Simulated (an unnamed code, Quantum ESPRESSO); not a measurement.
Computed results, one entry a study.

Evanescent states of Si, diamond type, lattice constant set to 5.47 Å. The structure is cubic, space group Fd-3m (No. 227). Conventional cell: a = 5.470 Å, b = 5.470 Å, c = 5.470 Å, α = 90.00°, β = 90.00°, γ = 90.00°. Si has 4 Si at 2.37 Å nearest. The calculation used plane-wave DFT, PBE, GBRV ultrasoft pseudopotentials (and 2 further levels or steps) in Quantum ESPRESSO 7.5 and the unnamed code, with cutoff 40 Ry, fixed occupations, nbnd 12, SCF threshold 1.00e-9 Ry, gbrv-pbe-1.5 potentials, 6×6×6 k-mesh in one of its runs. The gap on the SCF mesh is 0.62 eV, the smallest κ at mid-gap among the four k points, at the zone centre is 0.107 Å⁻¹ and the peak of the smallest κ in the stop band at the zone centre is 0.130 Å⁻¹. The peak of the smallest κ in the stop band at (1/2, 0) is 0.169 Å⁻¹. The peak of the smallest κ in the stop band at (1/4, 0) is 0.177 Å⁻¹ and the peak at the zone centre by the unnamed code is 0.129 Å⁻¹. With a gap of 0.62 eV on the mesh, the smallest κ at mid-gap among the four k points, at the zone centre is 0.107 Å⁻¹ (PBE, GBRV ultrasoft). For a barrier with the Fermi level at mid-gap the slowest state found, at the zone centre, loses a factor of ten in probability every 11 Å or so. The gap holds only 3 points of the energy grid, so peaks are resolved roughly. A semilocal gap is too small, often by a third to a half and by more in narrow-gap crystals, so real barriers decay faster.

```
Si
1.0
     3.86787    0.00000    0.00000
     0.00000    3.86787    0.00000
     0.00000    0.00000    5.47000
Si
4
Cartesian
  0.0000 0.0000 0.0000
  1.9339 0.0000 1.3675
  1.9339 1.9339 2.7350
  0.0000 1.9339 4.1025
```

Wall times in the study that this comes from, which may hold more runs than are used here (PBE, Si, 4 atoms), on shared hosts:

| program | run | k-mesh | cutoff | hardware | wall time |
| --- | --- | --- | --- | --- | --- |
| unnamed code | SCF and transmission | 6×6×6 | 420 eV | 2 threads of Arm Neoverse V2 | 22 s |

Each time is that of one step. Some steps read the files of earlier runs, which need not all be listed here.

[Logs are printed without paths, hosts, clocks, repeated set-up lines and the standing remarks that a program may print on its own settings, such as how far it seeks lower states.]

[Hosts, paths, dates, database ids (printed as entryN), source tags and the programs' standing remarks are cut or masked in the printed files.]

[Maps of the electrostatic potential energy from the unnamed code leave out the sawtooth potential of an applied field or a dipole correction, so their vacuum need not be flat; planar profiles and work functions include it.]
